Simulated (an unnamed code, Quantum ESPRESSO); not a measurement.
**H (I4/mmm): from the cell to the phonon bands**

How does H (I4/mmm) vibrate, and is this structure a minimum?

Calculated with Quantum ESPRESSO 7.5; DFT LDA, scalar-relativistic, plane waves, PseudoDojo norm-conserving pseudopotentials.

### Step 1. The structure

It takes space group I4/mmm (No. 139, tetragonal). Conventional cell: a = 3.383 Å, b = 3.383 Å, c = 4.117 Å, α = 90.00°, β = 90.00°, γ = 90.00°. Nearest to H lie 1 H at 0.74 Å.

### Step 2. A first look

A cheap run with smearing and empty bands tells whether the crystal has a gap, which decides between fixed occupations and smearing later on.

Contents of probe.in:

```
&CONTROL
  calculation = 'scf'
  prefix      = 'x'
  outdir      = './tmp'
  pseudo_dir  = './pseudo'
  tprnfor     = .true.
  tstress     = .true.
  verbosity   = 'high'
/
&SYSTEM
  ibrav       = 0
  nat         = 2
  ntyp        = 1
  ecutwfc     = 74.0
  occupations = 'smearing'
  smearing    = 'gaussian'
  degauss     = 0.01
/
&ELECTRONS
  conv_thr         = 1.0d-07
  mixing_beta      = 0.7
  electron_maxstep = 100
/
ATOMIC_SPECIES
 H       1.0080  H.upf
CELL_PARAMETERS angstrom
    -1.691534470    1.691534470    2.058473990
     1.691534470   -1.691534470    2.058473990
     1.691534470    1.691534470   -2.058473990
ATOMIC_POSITIONS crystal
 H      0.909862290   0.909862290   0.000000000
 H      0.090137710   0.090137710   0.000000000
K_POINTS automatic
 8 8 8 0 0 0
```

On the command line:

```bash
OMP_NUM_THREADS=1 mpirun -n 4 pw.x -nk 4 -in probe.in > probe.out
```

The log of the run:

```text
[banners, grids, parts of the stress and lines that vanish by symmetry left out]
Program PWSCF v.7.5
     Message from routine setup:
     using ibrav=0 with symmetry is DISCOURAGED, use correct ibrav instead
[...]
kinetic-energy cutoff     =      74.0000  Ry
     charge density cutoff     =     296.0000  Ry
     scf convergence threshold =      1.0E-07
[...]
Exchange-correlation= SLA  PW   NOGX NOGC
                           (   1   4   0   0   0   0   0)
[...]
16 Sym. Ops., with inversion, found
[...]
(     0          1          0      )
                  (     0          0          1      )
[...]
( -0.0000000  1.0000000 -0.0000000 )
                  ( -0.0000000 -0.0000000  1.0000000 )
[...]
(     1          0          0      )
                  (    -1         -1         -1      )
[...]
( -0.0000000  0.0000000 -1.0000000 )
[...]
(    -1         -1         -1      )
                  (     0          1          0      )
[...]
( -1.0000000 -0.0000000  0.0000000 )
                  (  0.0000000  0.0000000 -1.0000000 )
[...]
number of k points=    59  Gaussian smearing, width (Ry)=  0.0100
[...]
End of self-consistent calculation
[...]
the Fermi energy is    -4.5565 ev
!    total energy              =      -2.28029613 Ry
[...]
convergence has been achieved in   4 iterations
[...]
atom    1 type  1   force =     0.00000000   -0.00000000   -0.03566148
     atom    2 type  1   force =    -0.00000000    0.00000000    0.03566148
[...]
Total force =     0.050433     Total SCF correction =     0.000072
[...]
total   stress  (Ry/bohr**3)                   (kbar)     P=        8.33
[...]
XML data file, charge density, pseudopotentials, collected wavefunctions

   JOB DONE.
```

It took 2.1 s on 4 MPI ranks of Arm Neoverse V1, shared host; 8.2 s of CPU time.

This step gave:

```yaml
volume_per_atom: 11.78 Å³
pressure: 0.8333 GPa
gap_on_the_k_mesh: 8.312 eV
```

A gap of 8.3 eV opens on this mesh, so the crystal is taken as an insulator; the start stands at 0.83 GPa.

### Step 3. Relaxation

The harmonic expansion starts where the forces on the atoms vanish, and stress shifts the frequencies, so cell and atoms are relaxed with tight thresholds.

Contents of relax.in:

```
&CONTROL
  calculation   = 'vc-relax'
  prefix        = 'x'
  outdir        = './tmp'
  pseudo_dir    = './pseudo'
  tprnfor       = .true.
  tstress       = .true.
  forc_conv_thr = 2.0d-05
  etot_conv_thr = 1.0d-07
  nstep         = 40
/
&SYSTEM
  ibrav       = 0
  nat         = 2
  ntyp        = 1
  ecutwfc     = 74.0
  occupations = 'fixed'
  nbnd        = 3
/
&ELECTRONS
  conv_thr         = 1.0d-11
  mixing_beta      = 0.7
  electron_maxstep = 100
/
&IONS
/
&CELL
  press_conv_thr = 0.2
/
ATOMIC_SPECIES
 H       1.0080  H.upf
CELL_PARAMETERS angstrom
    -1.691534470    1.691534470    2.058473990
     1.691534470   -1.691534470    2.058473990
     1.691534470    1.691534470   -2.058473990
ATOMIC_POSITIONS crystal
 H      0.909862290   0.909862290   0.000000000
 H      0.090137710   0.090137710   0.000000000
K_POINTS automatic
 10 10 10 0 0 0
```

On the command line:

```bash
OMP_NUM_THREADS=1 mpirun -n 4 pw.x -nk 4 -in relax.in > relax.out
```

The log of the run:

```text
[banners, grids, parts of the stress and lines that vanish by symmetry left out]
[banner, memory and clock lines left out]
Program PWSCF v.7.5

[...]
kinetic-energy cutoff     =      74.0000  Ry
     charge density cutoff     =     296.0000  Ry
     scf convergence threshold =      1.0E-11
[...]
energy convergence thresh.=      1.0E-07
     force convergence thresh. =      2.0E-05
     press convergence thresh. =      2.0E-01
     Exchange-correlation= SLA  PW   NOGX NOGC
                           (   1   4   0   0   0   0   0)
[...]
16 Sym. Ops., with inversion, found
[...]
number of k points=   102
[...]
End of self-consistent calculation
[...]
highest occupied, lowest unoccupied level (ev):    -7.8360    0.4749
!    total energy              =      -2.28029617 Ry
[...]
convergence has been achieved in   6 iterations
[...]
atom    1 type  1   force =     0.00000000    0.00000000   -0.03572298
     atom    2 type  1   force =    -0.00000000   -0.00000000    0.03572298
     Total force =     0.050520     Total SCF correction =     0.000000
[...]
total   stress  (Ry/bohr**3)                   (kbar)     P=        8.26
[...]
number of bfgs steps    =   0
[...]
CELL_PARAMETERS (angstrom)
[...]
ATOMIC_POSITIONS (crystal)
H                0.9052705910        0.9052705910       -0.0000000000
H                0.0947294090        0.0947294090       -0.0000000000
[...]
New effective cutoffs (rho, wfc):  296.32   74.18
[...]
End of self-consistent calculation
[...]
highest occupied, lowest unoccupied level (ev):    -7.5585    0.3097
!    total energy              =      -2.28087279 Ry
[...]
convergence has been achieved in   5 iterations
[...]
atom    1 type  1   force =    -0.00000000   -0.00000000    0.01841645
     atom    2 type  1   force =     0.00000000    0.00000000   -0.01841645
     Total force =     0.026045     Total SCF correction =     0.000001
[...]
total   stress  (Ry/bohr**3)                   (kbar)     P=      -15.95
[...]
number of bfgs steps    =   1
[...]
CELL_PARAMETERS (angstrom)
[...]
ATOMIC_POSITIONS (crystal)
H                0.9067704536        0.9067704536       -0.0000000000
H                0.0932295464        0.0932295464       -0.0000000000
[...]
New effective cutoffs (rho, wfc):  296.84   74.31
[...]
End of self-consistent calculation
[...]
highest occupied, lowest unoccupied level (ev):    -7.6423    0.3720
!    total energy              =      -2.28119537 Ry
[...]
convergence has been achieved in   5 iterations
[...]
atom    1 type  1   force =     0.00000000    0.00000000    0.00103086
     atom    2 type  1   force =    -0.00000000   -0.00000000   -0.00103086
     Total force =     0.001458     Total SCF correction =     0.000000
[...]
total   stress  (Ry/bohr**3)                   (kbar)     P=       -7.90
[...]
number of bfgs steps    =   2
[...]
CELL_PARAMETERS (angstrom)
[...]
ATOMIC_POSITIONS (crystal)
[...]
New effective cutoffs (rho, wfc):  297.74   74.54
[...]
End of self-consistent calculation
[...]
highest occupied, lowest unoccupied level (ev):    -7.6417    0.3847
!    total energy              =      -2.28123111 Ry
[...]
atom    1 type  1   force =     0.00000000    0.00000000    0.00055712
     atom    2 type  1   force =    -0.00000000   -0.00000000   -0.00055712
     Total force =     0.000788     Total SCF correction =     0.000000
[...]
total   stress  (Ry/bohr**3)                   (kbar)     P=       -0.51
[...]
number of bfgs steps    =  26
[...]
highest occupied, lowest unoccupied level (ev):    -6.1321    1.0664
!    total energy              =      -2.28351746 Ry
[...]
convergence has been achieved in   4 iterations
[...]
atom    1 type  1   force =     0.00000000    0.00000000    0.00043648
     atom    2 type  1   force =    -0.00000000   -0.00000000   -0.00043648
     Total force =     0.000617     Total SCF correction =     0.000000
[...]
total   stress  (Ry/bohr**3)                   (kbar)     P=       -0.40
[...]
number of bfgs steps    =  27
[...]
highest occupied, lowest unoccupied level (ev):    -6.1265    1.0670
!    total energy              =      -2.28351764 Ry
[...]
convergence has been achieved in   4 iterations
[...]
atom    1 type  1   force =     0.00000000    0.00000000    0.00028516
     atom    2 type  1   force =    -0.00000000   -0.00000000   -0.00028516
     Total force =     0.000403     Total SCF correction =     0.000000
[...]
total   stress  (Ry/bohr**3)                   (kbar)     P=       -0.26
[...]
number of bfgs steps    =  28
[...]
New effective cutoffs (rho, wfc):  427.93  107.10
[...]
highest occupied, lowest unoccupied level (ev):    -6.1182    1.0680
!    total energy              =      -2.28351777 Ry
[...]
convergence has been achieved in   4 iterations
[...]
Total force =     0.000088     Total SCF correction =     0.000000
[...]
total   stress  (Ry/bohr**3)                   (kbar)     P=       -0.06
[...]
number of bfgs steps    =  29
[...]
CELL_PARAMETERS (angstrom)
[...]
ATOMIC_POSITIONS (crystal)
[...]
New effective cutoffs (rho, wfc):  427.88  107.09
[...]
End of self-consistent calculation
[...]
highest occupied, lowest unoccupied level (ev):    -6.1160    1.0682
!    total energy              =      -2.28351777 Ry
[...]
convergence has been achieved in   4 iterations
[...]
Total force =     0.000000     Total SCF correction =     0.000000
[...]
total   stress  (Ry/bohr**3)                   (kbar)     P=        0.00
[...]
bfgs converged in  31 scf cycles and  30 bfgs steps
[...]
End of BFGS Geometry Optimization
     Final enthalpy           =      -2.2835177740 Ry
     File ./tmp/x.bfgs deleted, as requested
[...]
CELL_PARAMETERS (angstrom)
[...]
ATOMIC_POSITIONS (crystal)
H                0.9001808384        0.9001808384        0.0000000000
H                0.0998191616        0.0998191616        0.0000000000
[...]
Final scf calculation at the relaxed structure.
[...]
kinetic-energy cutoff     =      74.0000  Ry
     charge density cutoff     =     296.0000  Ry
     scf convergence threshold =      1.3E-13
[...]
press convergence thresh. =      2.0E-01
     Exchange-correlation= SLA  PW   NOGX NOGC
                           (   1   4   0   0   0   0   0)
[...]
16 Sym. Ops., with inversion, found
[...]
number of k points=   102
[...]
End of self-consistent calculation
[...]
highest occupied, lowest unoccupied level (ev):    -6.1158    1.0683
!    total energy              =      -2.28349379 Ry
[...]
convergence has been achieved in   7 iterations
[...]
atom    1 type  1   force =    -0.00000000   -0.00000000   -0.00000744
     atom    2 type  1   force =     0.00000000    0.00000000    0.00000744
     Total force =     0.000011     Total SCF correction =     0.000000
[...]
total   stress  (Ry/bohr**3)                   (kbar)     P=       -0.30
[...]
XML data file, charge density, pseudopotentials, collected wavefunctions
```

It took 40 s on 4 MPI ranks.

Relaxation path (22 of 32):

```csv
step,energy less that of the first step (eV),largest force (eV/Å),pressure (GPa),volume (Å³)
1,0.0000,0.9185,0.83,23.56
2,-0.0078,0.4735,-1.59,23.66
4,-0.0127,0.0390,-0.67,23.43
5,-0.0134,0.0835,-0.60,23.27
7,-0.0157,0.1687,-0.44,22.70
8,-0.0178,0.2192,-0.34,22.20
10,-0.0250,0.3585,-0.01,20.39
11,-0.0305,0.4601,0.34,18.86
13,-0.0381,0.5646,1.35,15.62
14,-0.0409,0.3711,1.04,15.18
16,-0.0432,0.0105,0.00,15.26
17,-0.0432,0.0177,-0.03,15.27
19,-0.0433,0.0309,-0.07,15.28
20,-0.0433,0.0377,-0.09,15.28
22,-0.0434,0.0516,-0.14,15.30
23,-0.0436,0.0564,-0.15,15.30
25,-0.0438,0.0386,-0.12,15.30
26,-0.0438,0.0243,-0.08,15.29
28,-0.0438,0.0112,-0.04,15.27
29,-0.0438,0.0073,-0.03,15.26
31,-0.0438,0.0000,0.00,15.25
32,-0.0435,0.0002,-0.03,15.25
```

```csv
cell as run,before,after,change
a (Å),3.156,2.770,-12.2 %
b (Å),3.156,2.770,-12.2 %
c (Å),3.156,2.770,-12.2 %
α (°),115.18,119.00,+3.3 %
β (°),115.18,119.00,+3.3 %
γ (°),98.58,91.74,-6.9 %
volume (Å³/atom),11.78,7.62,-35.3 %
```

The atoms that moved most (Å, as changes of fractional coordinates times the final cell):

```csv
atom,dx,dy,dz,length
H1,0.000,0.000,-0.037,0.037
H2,0.000,0.000,0.037,0.037
```

The relaxed structure:

```xyz
2
Lattice="-1.4059 1.4059 1.9287 1.4059 -1.4059 1.9287 1.4059 1.4059 -1.9287" Properties=species:S:1:pos:R:3 pbc="T T T"
H     0.0000    0.0000    3.4723
H     0.0000    0.0000    0.3850
```

The last row of the table of steps is pw.x's closing run on a basis chosen anew for the final cell, so its energy can jump.

Numbers from this step:

```yaml
volume_per_atom: 7.624 Å³
pressure: -0.03 GPa
gap_on_the_k_mesh: 7.184 eV
```

The volume changes by -35.3 % from the cell with which this run began.

### Step 4. Self-consistent run for the response

The response is built on this ground state, so it is converged far tighter than an energy would need. With a gap, occupations are fixed, which also allows the response to an electric field.

Contents of scf.in:

```
&CONTROL
  calculation = 'scf'
  prefix      = 'x'
  outdir      = './tmp'
  pseudo_dir  = './pseudo'
  tprnfor     = .true.
  tstress     = .true.
/
&SYSTEM
  ibrav       = 0
  nat         = 2
  ntyp        = 1
  ecutwfc     = 74.0
  occupations = 'fixed'
  nbnd        = 3
/
&ELECTRONS
  conv_thr         = 1.0d-12
  mixing_beta      = 0.7
  electron_maxstep = 100
/
ATOMIC_SPECIES
 H       1.0080  H.upf
CELL_PARAMETERS angstrom
    -1.405886566    1.405886566    1.928668408
     1.405886566   -1.405886566    1.928668408
     1.405886566    1.405886566   -1.928668408
ATOMIC_POSITIONS crystal
 H      0.900180838   0.900180838   0.000000000
 H      0.099819162   0.099819162   0.000000000
K_POINTS automatic
 12 12 12 0 0 0
```

On the command line:

```bash
OMP_NUM_THREADS=1 mpirun -n 4 pw.x -nk 4 -in scf.in > scf.out
```

The log of the run:

```text
[banners, grids, parts of the stress and lines that vanish by symmetry left out]
[banner, memory and clock lines left out]
Program PWSCF v.7.5

[...]
kinetic-energy cutoff     =      74.0000  Ry
     charge density cutoff     =     296.0000  Ry
     scf convergence threshold =      1.0E-12
[...]
Exchange-correlation= SLA  PW   NOGX NOGC
                           (   1   4   0   0   0   0   0)
[...]
16 Sym. Ops., with inversion, found
[...]
number of k points=   163
[...]
End of self-consistent calculation
[...]
highest occupied, lowest unoccupied level (ev):    -6.1158    1.0683
!    total energy              =      -2.28349383 Ry
[...]
convergence has been achieved in   7 iterations
[...]
atom    1 type  1   force =     0.00000000    0.00000000   -0.00000768
     atom    2 type  1   force =    -0.00000000   -0.00000000    0.00000768
     Total force =     0.000011     Total SCF correction =     0.000000
[...]
total   stress  (Ry/bohr**3)                   (kbar)     P=       -0.30
[...]
XML data file, charge density, pseudopotentials, collected wavefunctions
```

Wall time 2.5 s (4 MPI ranks).

The cell stands at -0.03 GPa, close enough for phonons.

[end of part 1 of 5]

[Host names and launcher messages were left out of these logs when they were recorded.]

[Logs are printed without paths, hosts, clocks, repeated set-up lines and the standing remarks that a program may print on its own settings, such as how far it seeks lower states.]

[Hosts, paths, dates, database ids (printed as entryN), source tags and the programs' standing remarks are cut or masked in the printed files.]
